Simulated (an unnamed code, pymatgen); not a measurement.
**Powder indexing, worked**

The list is the powder pattern of one crystalline phase, taken with Cu Kα (mean) X-rays, λ = 1.54184 Å. Its formula is Ca2ScP2. Its calculated density is 2.29 g/cm³.

The pattern is calculated, not measured: kinematic powder X-ray diffraction, neutral independent atoms without anomalous dispersion, Lorentz-polarisation factor of an unpolarised beam without monochromator (pymatgen; isotropic B of 0.42 Å² (Sc), 0.42 Å² (Ca) and 0.45 Å² (P)). In this Laue class inequivalent planes fall at the same angle; a line is named by one strong member, which may differ between radiations. Listed are lines of intensity 1 or more between 10° and 80°.

| 2θ (°) | d (Å) | I |
| --- | --- | --- |
| 18.099 | 4.9014 | 6.8 |
| 25.708 | 3.4653 | 4.4 |
| 27.293 | 3.2676 | 5.0 |
| 27.296 | 3.2672 | 20.4 |
| 31.620 | 2.8296 | 100.0 |
| 37.843 | 2.3774 | 15.4 |
| 45.323 | 2.0009 | 27.2 |
| 45.328 | 2.0007 | 35.1 |
| 46.316 | 1.9603 | 5.0 |
| 49.188 | 1.8523 | 2.2 |
| 53.717 | 1.7064 | 10.5 |
| 53.720 | 1.7063 | 3.8 |
| 53.722 | 1.7062 | 2.5 |
| 56.310 | 1.6338 | 2.7 |
| 56.317 | 1.6336 | 15.8 |
| 60.479 | 1.5308 | 3.3 |
| 66.036 | 1.4148 | 7.7 |
| 66.803 | 1.4004 | 2.3 |
| 72.852 | 1.2983 | 3.7 |
| 72.857 | 1.2982 | 1.6 |
| 75.063 | 1.2655 | 6.2 |
| 75.070 | 1.2654 | 12.1 |
| 78.709 | 1.2157 | 2.8 |

Q: What are the crystal system, the lattice parameters and the possible space groups?

The lines index on hexagonal axes, where 1/d² = 4(h² + hk + k²)/(3a²) + l²/c². Least squares over the listed lines gives 4/(3a²) = 0.083274 and 1/c² = 0.010406 Å⁻².

| 2θ (°) | 1/d² obs | hkl | 1/d² calc |
| --- | --- | --- | --- |
| 18.099 | 0.04163 | 002 | 0.04163 |
| 25.708 | 0.08327 | 100 | 0.08327 |
| 27.293 | 0.09366 | 003 | 0.09366 |
| 27.296 | 0.09368 | 011 | 0.09368 |
| 31.620 | 0.12490 | 102 | 0.12490 |
| 37.843 | 0.17693 | 103 | 0.17693 |
| 45.323 | 0.24977 | 014 | 0.24978 |
| 45.328 | 0.24983 | 110 | 0.24982 |
| 46.316 | 0.26023 | 111 | 0.26023 |
| 49.188 | 0.29144 | 112 | 0.29145 |
| 53.717 | 0.34344 | 015 | 0.34343 |
| 53.720 | 0.34348 | 113 | 0.34348 |
| 53.722 | 0.34350 | 201 | 0.34350 |
| 56.310 | 0.37463 | 006 | 0.37463 |

(The table shows the first 14 lines; the rest index alike.) Cell: a = 4.0014 Å, c = 9.8028 Å; volume 135.9 Å³.

In the true structure no condition holds for general hkl: the lattice is primitive. The space group sets no further condition on zones or rows. Absences alone leave P3, P-3, P312, P321, P3m1, P31m, P-31m, P-3m1, P6, P-6, P6/m, P622, P6mm, P-6m2, P-62m and P6/mmm; intensities must choose among them.

Z = ρV/(1.6605 M) = 2.29 × 135.9/(1.6605 × 187.06) = 1.00, so Z = 1.

The structure behind the pattern is Ca₂ScP₂ in P-3m1 (no. 164):

```
site  atom    x    y       z
  1a    Sc    0    0       0
  2d    Ca  1/3  2/3  0.3044
  2d     P  1/3  2/3  0.8512
```

A made-up structure: cell and coordinates come from a PBE relaxation of a made-up starting structure.

Wall times of the underlying runs (Ca2ScP2), all on 4 threads of Intel Xeon Platinum 8375C at 2.90GHz (Ice Lake), shared host:

| program | run | level | atoms | k-mesh | cutoff | wall time |
| --- | --- | --- | --- | --- | --- | --- |
| pymatgen | X-ray powder pattern | – | – | – | – | 1.5 s |
| unnamed code | cell relaxation | PBE | 5 | 7×7×4 | 420 eV | 23 s |

[Logs are printed without paths, hosts, clocks, repeated set-up lines and the standing remarks that a program may print on its own settings, such as how far it seeks lower states.]

[A formula made up here can match a known compound.]
